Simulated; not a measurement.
# Lattice dynamics of NaCl(001) slab, 2 layers, part 2 of 2

Task: relax NaCl(001) slab, 2 layers, then find its harmonic phonons.

DFT PBEsol, scalar-relativistic, plane waves, PAW.

So far. Step 3 (Relaxing to small forces for the phonons): The largest force component left is 0.14 meV/Å, within the tolerances set.

**4. Modes at Γ**

The zone centre comes first: it holds the modes that light can see, as far as symmetry allows. The response to a homogeneous field gives the Born charges and the dielectric tensor.

File input.yaml:

```yaml
crystal:
  lattice:
    - [2.7407570883, 2.7407570883, 0.0]
    - [-2.7407570883, 2.7407570883, 0.0]
    - [0.0, 0.0, 29.44001984]
  atoms:
    - { symbol: Cl, position: [0.5, 0.5, 0.2188091505] }
    - { symbol: Cl, position: [0.0, 0.0, 0.3185546178] }
    - { symbol: Na, position: [0.0, 0.0, 0.2239366452] }
    - { symbol: Na, position: [0.5, 0.5, 0.3134271231] }
  periodic: [true, true, false]
kpoints:
  mp_grid: { grid: [8, 8, 1] }
hamiltonian:
  xc: pbesol
scf:
  occupations: { method: fixed }
output:
  eigenvalues: true
phonons:
  method: dfpt
  dielectric: true
```

On the command line:

```console
$ dft run input.yaml --threads 8 --pin off --max-ram 14336MiB --backend cpu --events-out ev --progress --plain --runs-dir out
```

Numbers of over 12 decimals in the logs are rounded to 6 here.

Output:

```text
Warning: phonons.dielectric: true without phonons.rigid_motions: the static dielectric tensor ε⁰ will be withheld (ε∞, Z* and the rows of modes are given); for a crystal or a slab, whose only rigid motions are the translations, set phonons.rigid_motions: translations
Warning: crystal.symmetry: narrowed to the stabiliser of the run's FFT grids — unitary ops 16 → 8. A phonons.method: dfpt run fills in the rows of the dynamical matrix that it does not solve by its symmetry operations, which is exact only for operations that map its FFT grids onto themselves: filled in by any other, the frequencies could depend on the order in which like atoms are typed, or, by more than the grids' own error, on where the crystal sits among the grids' points. Excluded: 8 operations. The run can therefore solve more perturbations, solve them on more k-points, or both, and cost more. [rest of the remark cut]
[...]
Crystal: 4 atoms, lattice volume = 442.292 Å³
Basis set: ecut = 420 eV, 8715 PW (Γ), exchange–correlation on 54×54×400 points (8 copies of the dense FFT grid, shifted against one another)
Bands: 20, of which v1, the nominal top of the filled ones, is band 16 counted from 1 (15 counted from 0)
Symmetry: 16 space group operations
k-points: 21 of 64 (irreducible under 2 space group operations, time reversal used)
[...]
SCF iter   1: F=—  HF=-5080.275616 eV  |F-HF|=—  |Δ(HF+E_count)|=         —  Δρ=1.56e-3  dr2=1.52e-2  ethr=1.77e-3  ⟨swp⟩=6.7  Hψ=2007  notcnv=0  defer=42
[...]
SCF iter   8: F=-5080.270200 eV  HF=-5080.270200 eV  |F-HF|=5.43e-10  |Δ(HF+E_count)|=   1.39e-8  Δρ=7.71e-8  dr2=2.14e-11  ethr=1.00e-12  ⟨swp⟩=20.4  Hψ=3947  notcnv=0
SCF 1 converged in 8 iterations: F = -5080.270200 eV  dr2 = 2.14e-11
[...]
DFPT response loops at Γ: preconditioner auto → none (the input reference at scf.mixing.eps_inf says where Resta's filter doesn't serve); β = 0.50; Broyden in place of MSR1
SCF converged after 8 iterations
Free energy (F): -5080.270200 eV
[...]
Internal energy: -5080.270200 eV  (E = F + TS)
E sigma→0 (E₀):  -5080.270200 eV
Fermi energy:    -6.848311 eV
[...]
--- Band table (eV; the first three rows and the last of 21) ---
  k-point 0: bands = [... 12 lower, -7.1159, -7.1159, -6.8483, -6.8483, -1.6417 (-1.6417°), -0.7670 (-0.7675°), 0.1271, 0.3645]
  k-point 1: bands = [... 12 lower, -7.0993, -7.0749, -7.0154, -6.8512, -1.3497 (-1.3497°), -0.6172 (-0.6177°), 0.2947, 0.5401]
  k-point 2: bands = [... 12 lower, -7.4220, -7.0544, -7.0083, -6.8628, -0.6544 (-0.6544°), -0.2573 (-0.2576°), 0.7437, 0.9882]
  k-point 20: bands = [... 12 lower, -7.7479, -7.7479, -7.1628, -7.1628, 0.9470, 0.9470, 1.6933, 1.6933]
  ° read free of the cell's end (the report's vacuum.weakly_bound_levels)
--- Phonons (Γ-DFPT): 8 representative perturbations + reference, on 21 of 64 k-points (Σ response iterations 35) ---
  ASR residual: 5.174e-4 → 0.000e0 eV/Å²; symmetrization residual: 7.174e-6 eV/Å²
  The last average, over the group as it would stand without the narrowing to the FFT grids, took up to 3.517e-5 eV/Å² of the zone centre's force constants
  ASR residual per site (eV/Å²): 1.87e-4 1.88e-4 2.88e-4 5.17e-4
  Γ frequencies (cm⁻¹): 0.00 0.00 0.00 64.98 64.98 132.64 143.79 191.83 191.83 195.71 195.71 209.98
  ε∞ (high-frequency dielectric tensor):
        1.313378    -0.000000     0.000000
        0.000000     1.313378     0.000000
        0.000000     0.000000     1.127519
  α∞ (the layer's polarisability for a field applied outside it; Å, Gaussian; ε∞ is over the cell's 29.440 Å):
        0.734171    -0.000000     0.000000
        0.000000     0.734171     0.000000
        0.000000     0.000000     0.298746
  ε⁰ (static dielectric tensor): not given — the deck does not say what the cell's rigid motions are, and on a molecule in a box or a wire the rigid rotations would enter the sum over the modes at Γ. For a crystal or a slab, whose only rigid motions are the translations, set phonons.rigid_motions: translations.
  Born effective charges Z* (e; rows j = field, columns β = displacement):
    site 0:
        -1.12324    0.00000   -0.00000
         0.00000   -1.12324    0.00000
         0.00000    0.00000   -0.40105
    site 1:
        -1.12324    0.00000   -0.00000
         0.00000   -1.12324    0.00000
        -0.00000   -0.00000   -0.40105
    site 2:
         1.12324   -0.00000    0.00000
        -0.00000    1.12324   -0.00000
        -0.00000    0.00000    0.40105
    site 3:
         1.12324   -0.00000    0.00000
        -0.00000    1.12324   -0.00000
         0.00000    0.00000    0.40105
  Z* charge neutrality: 1.050e-5 e pre-enforcement
  k-mesh period / interband length: 31.0 Å / 1.26 Å = 24.65 at k = (0.0000, 0.0000, 0.0000), direct gap 5.207 eV — 14 or more, which is no proof of convergence; an axis of the mesh has one division: compare the results on two meshes, or along an axis of vacuum in a longer cell
  optical modes at Γ without the LO–TO term, one row a degenerate level:
      ω (cm⁻¹)  modes    IR ((D/Å)²/amu)
         64.98      2             0.0000
        132.64      1             0.0000
        143.79      1             0.0000
        191.83      2             8.3489
        195.71      2             0.0000
        209.98      1             0.5322
```

Wall time 34 s (8 threads of Arm Neoverse V1, shared host); peak memory 1.4 GiB.

This step gave:

```
sum-rule residual before enforcement                    : 5.17e-4 eV/Å²
miss of the charge sum rule                             : 1.05e-5 e
point group                                             : 4/mmm
highest optical mode at the zone centre (no LO-TO term) : 210.0 cm⁻¹
lowest optical zone-centre mode                         : 64.98 cm⁻¹
largest Born charge (third of the trace)                : -0.8825 e
```

Without the LO-TO term. Patterns of degenerate modes are one choice out of their space. Modes at Γ, with each element's share of the kinetic energy:

```csv
mode,frequency (cm⁻¹),symmetry,Cl %,Na %
1,0.0,acoustic,61,39
2,0.0,acoustic,61,39
3,0.0,acoustic,61,39
4,65.0,Eg,60,40
5,65.0,Eg,60,40
6,132.6,A1g,98,2
7,143.8,A1g,2,98
8,191.8,Eu,39,61
9,191.8,Eu,39,61
10,195.7,Eg,40,60
11,195.7,Eg,40,60
12,210.0,A2u,39,61
```

Displacements in mode 5 (65.0 cm⁻¹), the largest set to 1:
```
Cl1  0.00 -0.99  0.00
Cl2  0.00  0.99  0.00
Na3  0.00 -1.00  0.00
Na4  0.00  1.00  0.00
```

Displacements in mode 9 (191.8 cm⁻¹), the largest set to 1:
```
Cl1 -0.01 -0.65  0.00
Cl2 -0.01 -0.65  0.00
Na3  0.02  1.00  0.00
Na4  0.02  1.00  0.00
```

High-frequency dielectric tensor, averaged over the cell of height 29.4 Å or as lengthened by the program, vacuum included. Tensor:

```csv
,x,y,z
x,1.313,0,0
y,0,1.313,0
z,0,0,1.127
```

Born charge (rows field, columns displacement) (e), principal values of the symmetric part by kind of site:

```csv
atom,atoms with these values,low,middle,high,mean
Cl1,2,-1.12,-1.12,-0.40,-0.88
Na3,2,0.40,1.12,1.12,0.88
```

In full for Na3:

```
1.12 0.00 0.00
0.00 1.12 0.00
0.00 0.00 0.40
```

Transverse modes. Infrared lines, with heights relative to the strongest:

```csv
position (cm⁻¹),label,relative intensity
65,Eg,0.0
133,A1g,0.0
144,A1g,0.0
192,Eu,100
196,Eg,0.0
210,A2u,6.4
```

Before it was imposed, the acoustic sum rule was missed by 5.2e-4 eV/Å² and the charge sum rule by 1.1e-5 e. Small misses are needed for a sound result but don't prove that mesh and cutoff are converged. The lowest optical mode is real, 65.0 cm⁻¹.

**5. Response at finite wavevector**

Stability and thermal properties need the whole zone. Linear response on a 4×4×1 q mesh gives force constants as far as a supercell of that size would, and the tensors from the zone-centre run are typed in so that the long-range dipole term is interpolated apart.

input.yaml, the sections that differ from step 4:

```yaml
phonons:
  method: dfpt
  qmesh: [4, 4, 1]
  temperatures: { t_max: 1000, t_step: 50 }
  qpath:
    path: [[0.0, 0.0, 0.0], [0.0, 0.5, 0.0], [0.5, 0.5, 0.0], [0.0, 0.0, 0.0]]
    npoints: 10
  isolated: true
  non_analytic_term:
    high_frequency_dielectric_tensor: [[1.3134, 0.0, 0.0], [0.0, 1.3134, 0.0], [0.0, 0.0, 1.1275]]
    born_effective_charges:
      - { species: Cl, tensor: [[-1.1232, 0.0, 0.0], [0.0, -1.1232, 0.0], [0.0, 0.0, -0.4011]] }
      - { species: Cl, tensor: [[-1.1232, 0.0, 0.0], [0.0, -1.1232, 0.0], [0.0, 0.0, -0.4011]] }
      - { species: Na, tensor: [[1.1232, 0.0, 0.0], [0.0, 1.1232, 0.0], [0.0, 0.0, 0.4011]] }
      - { species: Na, tensor: [[1.1232, 0.0, 0.0], [0.0, 1.1232, 0.0], [0.0, 0.0, 0.4011]] }
    source: "zone-centre run at this cell"
# crystal, kpoints, hamiltonian, scf, output: as in step 4
```

Output:

```text
Warning: phonons: the dynamical matrix that this run interpolates holds no multipole term above the dipole-dipole one, and a site of this crystal is no centre of inversion, so its interpolated transverse optical and acoustic branches and sound speeds can stay off near Gamma, and the density of states and the thermodynamics with them. What a run solves at a wave vector of phonons.qpoints, Gamma apart, where the deck admits one, is free of this, and under fd what a larger phonons.supercell samples
[...]
Crystal: 4 atoms, lattice volume = 442.292 Å³
Basis set: ecut = 420 eV, 8715 PW (Γ), exchange–correlation on 54×54×400 points (8 copies of the dense FFT grid, shifted against one another)
Bands: 20, of which v1, the nominal top of the filled ones, is band 16 counted from 1 (15 counted from 0)
Symmetry: 16 space group operations
k-points: 15 of 64 (irreducible under 8 space group operations)
[...]
SCF iter   1: F=—  HF=-5080.276073 eV  |F-HF|=—  |Δ(HF+E_count)|=         —  Δρ=1.57e-3  dr2=1.54e-2  ethr=1.77e-3  ⟨swp⟩=6.5  Hψ=1462  notcnv=0  defer=30
[...]
SCF iter   9: F=-5080.270200 eV  HF=-5080.270200 eV  |F-HF|=5.18e-11  |Δ(HF+E_count)|=  5.62e-10  Δρ=5.93e-9  dr2=1.31e-13  ethr=1.00e-12  ⟨swp⟩=17.8  Hψ=2386  notcnv=0
SCF 1 converged in 9 iterations: F = -5080.270200 eV  dr2 = 1.31e-13
[...]
NSCF: frozen V_eff on 15 k-points
[...]
DFPT response loops at q = (0, 0, 0) (fractional): preconditioner auto → none (the input reference at scf.mixing.eps_inf says where Resta's filter doesn't serve); β = 0.50; Broyden in place of MSR1
[...]
SCF converged after 9 iterations
Free energy (F): -5080.270200 eV
[...]
Internal energy: -5080.270200 eV  (E = F + TS)
E sigma→0 (E₀):  -5080.270200 eV
Fermi energy:    -6.848314 eV
[...]
--- Band table (eV; the first three rows and the last of 15) ---
  k-point 0: bands = [... 12 lower, -7.1159, -7.1159, -6.8483, -6.8483, -1.6417 (-1.6417°), -0.7670 (-0.7675°), 0.1269, 0.3643]
  k-point 1: bands = [... 12 lower, -7.0993, -7.0749, -7.0154, -6.8512, -1.3497 (-1.3497°), -0.6173 (-0.6177°), 0.2945, 0.5399]
  k-point 2: bands = [... 12 lower, -7.4220, -7.0544, -7.0083, -6.8628, -0.6544 (-0.6544°), -0.2573 (-0.2576°), 0.7435, 0.9880]
  k-point 14: bands = [... 12 lower, -7.7479, -7.7479, -7.1628, -7.1628, 0.9470, 0.9470, 1.6933, 1.6933]
  ° read free of the cell's end (the report's vacuum.weakly_bound_levels)
--- Phonons (Γ-DFPT): 8 representative perturbations + reference (Σ response iterations 38) ---
  ASR residual: 6.704e-4 → 0.000e0 eV/Å²; symmetrization residual: 9.276e-6 eV/Å²
[...]
ASR residual per site (eV/Å²): 2.54e-4 1.49e-4 4.47e-4 6.70e-4
[...]
--- Phonons (arbitrary-q DFPT): 6 irreducible q on the 4×4×1 mesh ---
  q = [0.0000, 0.0000, 0.0000] (star 1, of the zone-centre solve; hermiticity 8.13e-6, symmetrization 8.90e-13, taken by the last average 1.69e-5): -0.00 -0.00 0.00 64.98 64.98 132.64 143.79 191.83 191.83 195.71 195.71 209.98
  q = [0.0000, 0.2500, 0.0000] (star 4, 8 solved perturbations in 416 linear systems a pass and spin channel, the states on 64 of 64 k-point pairs; hermiticity 2.21e-6, symmetrization 9.25e-9, taken by the last average 1.33e-5): 33.44 70.59 91.57 99.79 116.52 126.09 141.68 153.23 178.96 180.85 221.47 247.81
[...]
q = [0.2500, 0.2500, 0.0000] (star 4, 12 solved perturbations on 36 of 64 k-point pairs; hermiticity 2.00e-6, symmetrization 5.46e-9, taken by the last average 1.09e-5): 43.83 71.75 100.17 105.93 134.97 135.10 151.00 152.49 192.83 197.72 202.26 210.78
[...]
sum rule: each row above includes the acoustic sum rule's correction from the zone centre's row sums; it moved no ω² by more than (2.82 cm⁻¹)²
  mesh force constants: q→R imaginary residual 1.21e-18; ASR residual 6.704e-4 → 0.000e0 eV/Å²; symmetrization residual 8.882e-16 eV/Å²
  interpolated dispersion: 31 rows × 12 modes
  density of states and harmonic sums: on the 16×16×1 q-mesh, interpolated from the force constants of a 4×4×1 supercell (with the dipole–dipole term of supplied tensors)
  largest difference from the sums on the solved wave vectors: F 5.66e-2 eV, S 7.17e-5 and C_V 1.51e-5 eV/K
  zero-point energy: 0.104808 eV/cell   skipped modes (ω ≤ 0): 3   left out of the sums: 9.77e-4 of the cell's modes: C_V's classical limit lies that fraction below 3 k_B per atom; for a crystal, a wire or a layer, F and S can be off by more, and a phonons.interpolated_qmesh denser along its periods is the remedy for the sampling
```

Run time: 4.8 min. Hardware: 8 threads; peak memory 2 GiB; 36 min of CPU time.

This step gave:

```yaml
sum_rule_residual_before_enforcement: 6.70e-4 eV/Å²
lowest_frequency_on_the_path: 0 cm⁻¹
highest_frequency_on_the_path_or_at_a_solved_wavevector: 248.9 cm⁻¹
mean_frequency: 141.1 cm⁻¹
lowest_mode_on_the_q_mesh_acoustic_modes_at_gamma_apart: 33.44 cm⁻¹
zero_point_energy_per_atom: 26.2 meV
heat_capacity_at_300_k: 23.87 J/(mol atoms K)
vibrational_entropy_at_300_k: 37.71 J/(mol atoms K)
```

Frequencies (cm⁻¹) solved at each irreducible wavevector; negative means imaginary. Frequencies by wavevector, by row:

```csv
q in reciprocal lattice units,star,mode 1,mode 2,mode 3,mode 4,mode 10,mode 11,mode 12
0 0 0,1,0,0,0,65,195.7,195.7,210
0 0.25 0,4,33.4,70.6,91.6,99.8,180.8,221.5,247.8
0 -0.5 0,2,77.2,77.2,122.3,122.3,174.7,220.1,220.1
0.25 0.25 0,4,43.8,71.8,100.2,105.9,197.7,202.3,210.8
0.25 -0.5 0,4,70.4,70.4,112.4,112.4,194.7,201,201
-0.5 -0.5 0,1,64.7,64.7,96.5,96.5,203.6,208.7,208.7
```

Interpolated from a 4×4×1 q mesh, with the LO-TO term (at Γ the limit along the path; where Γ stands inside the path, tables give the limit on arrival). The phonon branches at the labelled points (cm⁻¹):

```csv
point,branch 1,branch 2,branch 3,branch 4,branch 9,branch 10,branch 11,branch 12
Γ,0,0,0,65,192,196,196,210
halfway,33,71,92,100,179,181,222,248
X,77,77,122,122,175,175,220,220
halfway,70,70,112,112,195,195,201,201
M,65,65,96,96,204,204,209,209
halfway,44,72,100,106,193,198,202,211
Γ,0,0,0,65,192,196,196,210
```

The phonon density of states has structure finer than the step of the table below, so its rows give means over 10 cm⁻¹, whole bins alone (the curve runs from 1 to 249 cm⁻¹). Peaks (cm⁻¹: height): 101.0: 0.0742, 121.0: 0.0886, 137.0: 0.193, 141.0: 0.138, 153.0: 0.120, 191.0: 0.101, 205.0: 0.123.

Tetrahedra on a 16×16×1 mesh, mean over bins of 2 cm-1. Interpolated from a 4×4×1 q mesh. Table of phonon density of states by wavenumber; means over each step:

```csv
wavenumber (cm⁻¹),phonon density of states (1/cm⁻¹/cell)
10,0.00564
20,0.00936
30,0.0134
40,0.0185
50,0.0250
60,0.0390
70,0.0490
80,0.0473
90,0.0503
100,0.0636
110,0.0522
120,0.0708
130,0.0813
140,0.119
150,0.0923
160,0.0493
170,0.0334
180,0.0545
190,0.0878
200,0.0802
210,0.0676
220,0.0440
230,0.0170
240,0.0225
```

The partial phonon density of states has structure finer than the step of the table below, so its rows give means over 5 cm⁻¹, whole bins alone (the curve runs from -11 to 268 cm⁻¹). Peaks (cm⁻¹: height): Cl 59.3: 0.0336, 71.6: 0.0373, 105.0: 0.0476, 119.1: 0.0541, 134.9: 0.0585, 150.7: 0.0539, 201.7: 0.0404; Na 134.9: 0.0954, 203.5: 0.0736, 215.8: 0.0503, 236.9: 0.0170.

Phonopy on the run's constants, 15x15x1 mesh, Gaussian sigma 2.0 cm-1. Interpolated from a 4×4×1 q mesh. Table of partial phonon density of states by wavenumber; means over each step; values in 1/cm⁻¹/cell:

```csv
wavenumber (cm⁻¹),Cl,Na
-5,7.4e-4,4.8e-4
0,0.00305,0.00197
5,0.00194,0.00125
10,0.00213,0.00136
15,0.00492,0.00311
20,0.00501,0.00314
25,0.00831,0.00510
30,0.00631,0.00381
35,0.00981,0.00573
40,0.0138,0.00806
45,0.0110,0.00614
50,0.0156,0.00826
55,0.0189,0.0105
60,0.0294,0.0157
65,0.0278,0.0152
70,0.0341,0.0189
75,0.0285,0.0159
80,0.0271,0.0147
85,0.0311,0.0174
90,0.0352,0.0190
95,0.0373,0.0223
100,0.0378,0.0207
105,0.0447,0.0207
110,0.0297,0.0164
115,0.0363,0.0219
120,0.0522,0.0266
125,0.0371,0.0242
130,0.0403,0.0431
135,0.0552,0.0872
140,0.0421,0.0749
145,0.0355,0.0408
150,0.0514,0.0398
155,0.0461,0.0313
160,0.0307,0.0176
165,0.0197,0.0125
170,0.0187,0.0166
175,0.0227,0.0236
180,0.0233,0.0324
185,0.0239,0.0446
190,0.0263,0.0494
195,0.0316,0.0491
200,0.0365,0.0601
205,0.0336,0.0628
210,0.0161,0.0408
215,0.0161,0.0478
220,0.0147,0.0365
225,0.00486,0.0145
230,0.00341,0.00883
235,0.00635,0.0130
240,0.00399,0.00930
245,0.00359,0.00765
250,0.00323,0.00665
255,4.3e-4,9.1e-4
260,2.0e-6,6.7e-6
```

Harmonic thermodynamic functions per atom, from the density of states. Interpolated from a 4×4×1 q mesh. Thermodynamic functions, by row:

```csv
T (K),F_vib (meV/atom),S (J/mol-atom/K),C_V (J/mol-atom/K)
0,26.2,0,0
100,20.49,14.01,17.63
200,-1.96,28.24,22.66
300,-36.42,37.71,23.87
400,-79.26,44.65,24.32
500,-128.4,50.1,24.53
600,-182.8,54.58,24.65
700,-241.4,58.39,24.72
800,-303.6,61.69,24.77
900,-369.1,64.61,24.8
1000,-437.4,67.22,24.82
```

Symmetry leaves 6 wavevectors to solve. The lowest mode among them, the acoustic zeros apart, lies at q = (0, 0.25, 0) and is real, 33.4 cm⁻¹.

**6. Summary of results**

| Quantity | Value |
| --- | --- |
| space group after relaxation (within 0.01 Å) | P4/nmm |
| area per atom | 3.76 Å² |
| gap on the k-mesh | 5.21 eV |
| highest optical mode at the zone centre (no LO-TO term) | 210 cm⁻¹ |
| lowest optical zone-centre mode | 65.0 cm⁻¹ |
| largest Born charge (third of the trace) | -0.882 e |
| lowest mode on the q mesh (acoustic modes at Γ apart) | 33.4 cm⁻¹ |
| highest frequency on the path or at a solved wavevector | 249 cm⁻¹ |
| zero-point energy per atom | 26.2 meV |
| heat capacity at 300 K | 23.9 J/(mol atoms K) |
| vibrational entropy at 300 K | 37.7 J/(mol atoms K) |
| imaginary modes on the 4×4×1 q mesh | none |

What this shows: The structure is a minimum as far as tested: no mode is imaginary at the 6 irreducible wavevectors of the 4×4×1 mesh, and the softest away from the acoustic zeros lies at 33 cm⁻¹. Without the field, the optical modes at Γ span 65 to 210 cm⁻¹. The strongest infrared line is at 192 cm⁻¹. In a sheet or slab the interpolated bending branch near Γ is rough, since the rotational sum rule isn't imposed. Dielectric tensors refer to the cell with its vacuum. The starting cell was built on a prototype and not taken from a measurement. These are harmonic frequencies at zero temperature: anharmonic shifts, linewidths and thermal expansion are left out.

[Logs are printed without paths, hosts, clocks, repeated set-up lines and the standing remarks that a program may print on its own settings, such as how far it seeks lower states.]

[Hosts, paths, dates, database ids (printed as entryN), source tags and the programs' standing remarks are cut or masked in the printed files.]
